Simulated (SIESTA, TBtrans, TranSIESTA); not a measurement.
# Ru chain with one bond drawn out by 0.3 Å: electron transport, first of a series, part 2 of 2

Aim: the trend of the conductance over a series that starts from Ru chain with one bond drawn out by 0.3 Å. The current runs along the third cell vector; the first and last atoms are layers of the leads.

SIESTA 5.4.2, TranSIESTA 5.4.2 and TBtrans 5.4.2; PBE, numerical atomic orbitals (DZP), PseudoDojo norm-conserving files converted to PSML; Green functions with half-infinite leads (the session's first sound run).

So far, transmission at the Fermi level: step 4 (transmission at zero bias, case stretch 0.3 Å) 5.38; step 6 (another cell, case stretch 0.7 Å) 3.05; step 8 (another cell, case stretch 1.2 Å) 1.26.

## (10) Transmission at zero bias, case stretch 1.8 Å

This step: PBE, numerical atomic orbitals (DZP), PseudoDojo norm-conserving files converted to PSML; open system by non-equilibrium Green functions (TBtrans 5.4.2).

Contents of TBT.fdf:

```
TS.Voltage 0 eV
%block TBT.k
  1 0 0 0.0
  0 1 0 0.0
  0 0 1 0.0
%endblock TBT.k
%block TBT.Contour.line
  from -2.0125 eV to 2.0125 eV
  delta 0.025 eV
  method mid-rule
%endblock TBT.Contour.line
TBT.T.Bulk true
TBT.DOS.Gf true
TBT.T.Eig 3
TBT.Elecs.Eta 0.0001 eV
TBT.DOS.A true
TBT.Current.Orb true
%include DEV.fdf
```

On the command line:

```console
> OMP_NUM_THREADS=1 mpirun -n 2 tbtrans TBT.fdf > s3.tbt0.out
```

The job ended after 7.6 s (2 MPI ranks of Arm Neoverse N1, shared host; peak memory 0.19 GiB).

One spin. The transmission by energy, zero at the Fermi level:

energy (eV), transmission and a bar:
```
   -2.000      0.031 
   -1.900      0.034 
   -1.800      0.037 
   -1.700      0.041 
   -1.600      0.045 
   -1.500      0.051 #
   -1.400      0.061 #
   -1.300      0.211 ######
   -1.200      0.283 ########
   -1.100      0.319 #########
   -1.000      0.348 ##########
   -0.900      0.375 ###########
   -0.800      0.403 ############
   -0.700      0.433 #############
   -0.600      0.463 ##############
   -0.500      0.495 ###############
   -0.400      0.527 ################
   -0.300      0.560 #################
   -0.200      0.592 ##################
   -0.100      0.624 ###################
    0.000      0.655 ####################
    0.100      0.683 #####################
    0.200      0.710 ######################
    0.300      0.736 #######################
    0.400      0.760 #######################
    0.500      0.781 ########################
    0.600      0.802 #########################
    0.700      0.820 #########################
    0.800      0.838 ##########################
    0.900      0.854 ##########################
    1.000      0.869 ###########################
    1.100      0.884 ###########################
    1.200      0.898 ############################
    1.300      0.911 ############################
    1.400      0.923 #############################
    1.500      0.934 #############################
    1.600      0.945 #############################
    1.700      0.954 ##############################
    1.800      0.961 ##############################
    1.900      0.964 ##############################
    2.000      0.961 ##############################
```

The conductance is 0.655 G0, 0.12 times that of the case stretch 0.3 Å. The largest eigenchannels at the Fermi level pass 0.62, 0.016 and 0.016.

## (11) Self-consistent junction, 0 V, case stretch 2.5 Å

This step: PBE, numerical atomic orbitals (DZP), PseudoDojo norm-conserving files converted to PSML; open system by non-equilibrium Green functions (TranSIESTA 5.4.2).

Changed here: stretch 2.5 Å.

Contents of DEV.fdf:

```
SystemLabel DEV
NumberOfAtoms 12
NumberOfSpecies 1
%block ChemicalSpeciesLabel
  1 44 Ru
%endblock ChemicalSpeciesLabel
LatticeConstant 1.0 Ang
%block LatticeVectors
  9.000000 0.000000 0.000000
  0.000000 9.000000 0.000000
  0.000000 0.000000 29.500000
%endblock LatticeVectors
AtomicCoordinatesFormat Ang
%block AtomicCoordinatesAndAtomicSpecies
  4.500000 4.500000 1.125000 1
  4.500000 4.500000 3.375000 1
  4.500000 4.500000 5.625000 1
  4.500000 4.500000 7.875000 1
  4.500000 4.500000 10.125000 1
  4.500000 4.500000 12.375000 1
  4.500000 4.500000 17.125000 1
  4.500000 4.500000 19.375000 1
  4.500000 4.500000 21.625000 1
  4.500000 4.500000 23.875000 1
  4.500000 4.500000 26.125000 1
  4.500000 4.500000 28.375000 1
%endblock AtomicCoordinatesAndAtomicSpecies
XC.Functional GGA
XC.Authors PBE
PAO.BasisSize DZP
PAO.EnergyShift 0.01 Ry
PAO.SplitNorm 0.15
Mesh.Cutoff 300 Ry
ElectronicTemperature 300 K
Spin non-polarized
MaxSCFIterations 200
SCF.MustConverge true
SCF.DM.Tolerance 0.002
SCF.H.Tolerance 0.03 eV
TS.SCF.DM.Tolerance 0.0001
TS.SCF.H.Tolerance 2.205e-04 Ry
SCF.Mixer.Method Pulay
SCF.Mixer.Weight 0.1
SCF.Mixer.History 10
WriteMullikenPop 1
%block kgrid.MonkhorstPack
  1 0 0 0.0
  0 1 0 0.0
  0 0 6 0.0
%endblock kgrid.MonkhorstPack
%block TS.Elecs
  Left
  Right
%endblock TS.Elecs
%block TS.Elec.Left
  HS ELEC.TSHS
  DM-init bulk
  chemical-potential Left
  semi-inf-direction -A3
  electrode-position 1
  bulk true
  Eta 0.0001 eV
  Out-of-core true
  tbt.Out-of-core false
%endblock TS.Elec.Left
%block TS.Elec.Right
  HS ELEC.TSHS
  DM-init bulk
  chemical-potential Right
  semi-inf-direction +A3
  electrode-position end -1
  bulk true
  Eta 0.0001 eV
  Out-of-core true
  tbt.Out-of-core false
%endblock TS.Elec.Right
%block TS.ChemPots
  Left
  Right
%endblock TS.ChemPots
%block TS.ChemPot.Left
  mu V/2
  contour.eq
    begin
      C-Left
      T-Left
    end
%endblock TS.ChemPot.Left
%block TS.Contour.C-Left
  part circle
  from -100.0 eV + V/2 to -10 kT + V/2
  points 40
  method g-legendre
%endblock TS.Contour.C-Left
%block TS.Contour.T-Left
  part tail
  from prev to inf
  points 10
  method g-fermi
%endblock TS.Contour.T-Left
%block TS.ChemPot.Right
  mu -V/2
  contour.eq
    begin
      C-Right
      T-Right
    end
%endblock TS.ChemPot.Right
%block TS.Contour.C-Right
  part circle
  from -100.0 eV - V/2 to -10 kT - V/2
  points 40
  method g-legendre
%endblock TS.Contour.C-Right
%block TS.Contour.T-Right
  part tail
  from prev to inf
  points 10
  method g-fermi
%endblock TS.Contour.T-Right
TS.Elecs.Neglect.Principal true
TS.Contours.Eq.Pole 2.5 eV
%block TS.Contours.nEq
  neq
%endblock TS.Contours.nEq
%block TS.Contour.nEq.neq
  part line
  from -|V|/2 - 5 kT to |V|/2 + 5 kT
  delta 0.02 eV
  method mid-rule
%endblock TS.Contour.nEq.neq
SaveElectrostaticPotential true
DM.UseSaveDM true
SolutionMethod transiesta
TS.Voltage 0 eV
TS.SCF.dQ.Converge false
TS.Contours.nEq.Eta 0.005 eV
```

On the command line:

```console
> OMP_NUM_THREADS=1 mpirun -n 2 siesta DEV.fdf > s4.scf0.out
```

It took 2 min on 2 MPI ranks; peak memory 0.81 GiB.

The open region is not held to a fixed charge; it ends 0.0053 electron under neutrality, which is small. The largest force on an atom between the electrode layers and over 3 Å from them is 2.5 eV/Å, so this geometry lies well off its minimum at this level.

## (12) Transmission at zero bias, case stretch 2.5 Å

This step: PBE, numerical atomic orbitals (DZP), PseudoDojo norm-conserving files converted to PSML; open system by non-equilibrium Green functions (TBtrans 5.4.2).

TBT.fdf is that of step 10.

On the command line:

```console
> OMP_NUM_THREADS=1 mpirun -n 2 tbtrans TBT.fdf > s4.tbt0.out
```

Wall time 7.5 s (2 MPI ranks); peak memory 0.2 GiB.

One spin. Table of transmission by energy, zero at the Fermi level:

energy (eV), transmission and a bar:
```
   -2.000      0.003 
   -1.900      0.004 
   -1.800      0.004 
   -1.700      0.004 
   -1.600      0.005 
   -1.500      0.006 
   -1.400      0.007 
   -1.300      0.045 ##
   -1.200      0.067 ###
   -1.100      0.080 ####
   -1.000      0.090 ####
   -0.900      0.101 #####
   -0.800      0.114 #####
   -0.700      0.127 ######
   -0.600      0.142 #######
   -0.500      0.159 #######
   -0.400      0.177 ########
   -0.300      0.196 #########
   -0.200      0.216 ##########
   -0.100      0.237 ###########
    0.000      0.259 ############
    0.100      0.280 #############
    0.200      0.302 ##############
    0.300      0.323 ###############
    0.400      0.343 ################
    0.500      0.362 #################
    0.600      0.381 ##################
    0.700      0.399 ###################
    0.800      0.417 ####################
    0.900      0.435 ####################
    1.000      0.452 #####################
    1.100      0.469 ######################
    1.200      0.486 #######################
    1.300      0.504 ########################
    1.400      0.521 ########################
    1.500      0.538 #########################
    1.600      0.556 ##########################
    1.700      0.578 ###########################
    1.800      0.598 ############################
    1.900      0.619 #############################
    2.000      0.639 ##############################
```

The conductance is 0.259 G0, 0.048 times that of the case stretch 0.3 Å. At the Fermi level one eigenchannel carries it, with T = 0.26. The thermopower is negative, since T(E) rises through the Fermi level.

## (13) Self-consistent junction, 0 V, case stretch 3.2 Å

This step: PBE, numerical atomic orbitals (DZP), PseudoDojo norm-conserving files converted to PSML; open system by non-equilibrium Green functions (TranSIESTA 5.4.2).

Changed here: stretch 3.2 Å.

Changes to DEV.fdf since step 11:

```diff
@@ -10,3 +10,3 @@
   0.000000 9.000000 0.000000
-  0.000000 0.000000 29.500000
+  0.000000 0.000000 30.200000
 %endblock LatticeVectors
@@ -20,8 +20,8 @@
   4.500000 4.500000 12.375000 1
-  4.500000 4.500000 17.125000 1
-  4.500000 4.500000 19.375000 1
-  4.500000 4.500000 21.625000 1
-  4.500000 4.500000 23.875000 1
-  4.500000 4.500000 26.125000 1
-  4.500000 4.500000 28.375000 1
+  4.500000 4.500000 17.825000 1
+  4.500000 4.500000 20.075000 1
+  4.500000 4.500000 22.325000 1
+  4.500000 4.500000 24.575000 1
+  4.500000 4.500000 26.825000 1
+  4.500000 4.500000 29.075000 1
 %endblock AtomicCoordinatesAndAtomicSpecies
@@ -48,3 +48,3 @@
   0 1 0 0.0
-  0 0 6 0.0
+  0 0 5 0.0
 %endblock kgrid.MonkhorstPack
```

On the command line:

```console
> OMP_NUM_THREADS=1 mpirun -n 2 siesta DEV.fdf > s5.scf0.out
```

Run time: 1.7 min. Hardware: 2 MPI ranks; peak memory 0.79 GiB.

The open region is not held to a fixed charge; it ends 0.011 electron under neutrality, which is small. The largest force on an atom between the electrode layers and over 3 Å from them is 2.6 eV/Å, so this geometry lies well off its minimum at this level.

## (14) T(E) at 0 V, case stretch 3.2 Å

This step: PBE, numerical atomic orbitals (DZP), PseudoDojo norm-conserving files converted to PSML; open system by non-equilibrium Green functions (TBtrans 5.4.2).

TBT.fdf is that of step 12.

On the command line:

```console
> OMP_NUM_THREADS=1 mpirun -n 2 tbtrans TBT.fdf > s5.tbt0.out
```

Run time: 7.5 s. Hardware: 2 MPI ranks; peak memory 0.2 GiB.

One spin. Transmission against energy, zero at the Fermi level:

| energy (eV) | transmission |
| --- | --- |
| -2.000 | 3.2e-4 |
| -1.800 | 3.8e-4 |
| -1.600 | 4.7e-4 |
| -1.400 | 6.4e-4 |
| -1.200 | 0.0126 |
| -1.000 | 0.0177 |
| -0.800 | 0.0232 |
| -0.600 | 0.0306 |
| -0.400 | 0.0404 |
| -0.200 | 0.0527 |
| 0.000 | 0.0670 |
| 0.200 | 0.0823 |
| 0.400 | 0.0979 |
| 0.600 | 0.113 |
| 0.800 | 0.128 |
| 1.000 | 0.142 |
| 1.200 | 0.158 |
| 1.400 | 0.174 |
| 1.600 | 0.189 |
| 1.800 | 0.215 |
| 2.000 | 0.244 |

The conductance is 0.0670 G0, 0.012 times that of the case stretch 0.3 Å. At the Fermi level one eigenchannel carries it, with T = 0.067. The thermopower is negative, since T(E) rises through the Fermi level.

## (15) Side by side

Results by setting:

| case | conductance (G₀) | thermopower (μV/K) |
| --- | --- | --- |
| stretch 0.3 Å | 5.361 | 0.3349 |
| stretch 0.7 Å | 2.990 | 0.7515 |
| stretch 1.2 Å | 1.256 | -1.124 |
| stretch 1.8 Å | 0.6549 | -3.311 |
| stretch 2.5 Å | 0.2588 | -6.101 |
| stretch 3.2 Å | 0.06700 | -8.177 |

The runs together. Table of transmission by energy, zero at the Fermi level:

| energy (eV) | stretch 0.3 Å | stretch 0.7 Å | stretch 1.2 Å | stretch 1.8 Å | stretch 2.5 Å | stretch 3.2 Å |
| --- | --- | --- | --- | --- | --- | --- |
| -2.000 | 2.05 | 0.721 | 0.184 | 0.0314 | 0.00342 | 3.2e-4 |
| -1.800 | 2.17 | 0.816 | 0.215 | 0.0373 | 0.00405 | 3.8e-4 |
| -1.600 | 2.28 | 0.933 | 0.257 | 0.0453 | 0.00490 | 4.7e-4 |
| -1.400 | 2.40 | 1.12 | 0.340 | 0.0611 | 0.00657 | 6.4e-4 |
| -1.200 | 2.85 | 1.51 | 0.765 | 0.283 | 0.0673 | 0.0126 |
| -1.000 | 3.40 | 1.67 | 0.844 | 0.348 | 0.0905 | 0.0177 |
| -0.800 | 3.69 | 1.81 | 0.912 | 0.403 | 0.114 | 0.0232 |
| -0.600 | 4.05 | 1.96 | 0.984 | 0.463 | 0.142 | 0.0306 |
| -0.400 | 4.56 | 2.16 | 1.06 | 0.527 | 0.177 | 0.0404 |
| -0.200 | 5.11 | 2.53 | 1.15 | 0.592 | 0.216 | 0.0527 |
| 0.000 | 5.38 | 3.05 | 1.26 | 0.655 | 0.259 | 0.0670 |
| 0.200 | 4.04 | 2.33 | 1.24 | 0.710 | 0.302 | 0.0823 |
| 0.400 | 3.60 | 2.34 | 1.28 | 0.760 | 0.343 | 0.0979 |
| 0.600 | 3.60 | 2.34 | 1.30 | 0.802 | 0.381 | 0.113 |
| 0.800 | 3.57 | 2.29 | 1.31 | 0.838 | 0.417 | 0.128 |
| 0.900 | 3.54 | 2.26 | 1.31 | 0.854 | 0.435 | 0.135 |
| 1.000 | 3.51 | 2.22 | 1.31 | 0.869 | 0.452 | 0.142 |
| 1.200 | 3.40 | 2.11 | 1.30 | 0.898 | 0.486 | 0.158 |
| 1.400 | 3.17 | 1.98 | 1.29 | 0.923 | 0.521 | 0.174 |
| 1.600 | 2.65 | 1.84 | 1.27 | 0.945 | 0.556 | 0.189 |
| 1.800 | 2.56 | 1.73 | 1.23 | 0.961 | 0.598 | 0.215 |
| 2.000 | 2.31 | 1.48 | 1.15 | 0.961 | 0.639 | 0.244 |

## (16) Trend over the series

This step: conductance over a series of junctions (SIESTA post-processed).

The members are gathered to read the trend.

Table of conductance by stretch:

| stretch (Å) | conductance (G0 = 2e²/h, a cell) |
| --- | --- |
| 0.30 | 5.36 |
| 0.70 | 2.99 |
| 1.20 | 1.26 |
| 1.80 | 0.655 |
| 2.50 | 0.259 |
| 3.20 | 0.0670 |

Table of thermopower by stretch:

| stretch (Å) | thermopower (μV/K) |
| --- | --- |
| 0.30 | 0.335 |
| 0.70 | 0.752 |
| 1.20 | -1.12 |
| 1.80 | -3.31 |
| 2.50 | -6.10 |
| 3.20 | -8.18 |

## (17) Outcome

| Quantity | Value |
| --- | --- |
| conductance, stretch 0.3 Å | 5.36 G₀ |
| conductance, stretch 3.2 Å | 0.0670 G₀ |

What this shows: The conductance goes from 5.36 to 0.0670 G0 as the stretch goes from 0.3 to 3.2 Å, falling at every step. In the case stretch 0.3 Å the junction passes 89 % of what the lead's channels allow, close to ballistic. The geometry stands as built, unrelaxed; at zero bias the first case bears forces up to 0.59 eV/Å on atoms away from the electrode layers. No spin polarisation was allowed, although thin structures of Ru can carry moments. The leads are evenly spaced chains of single atoms, an idealisation: real ones can dimerise or buckle, and some carry moments. Of the session's 22 records, 8 are not shown: repeated electrode runs and relaxations, cycles of the same form as earlier ones, some side tests of settings, or summaries that rest on unsound runs.

[Logs are printed without paths, hosts, clocks, repeated set-up lines and the standing remarks that a program may print on its own settings, such as how far it seeks lower states.]

[Hosts, paths, dates, database ids (printed as entryN), source tags and the programs' standing remarks are cut or masked in the printed files.]
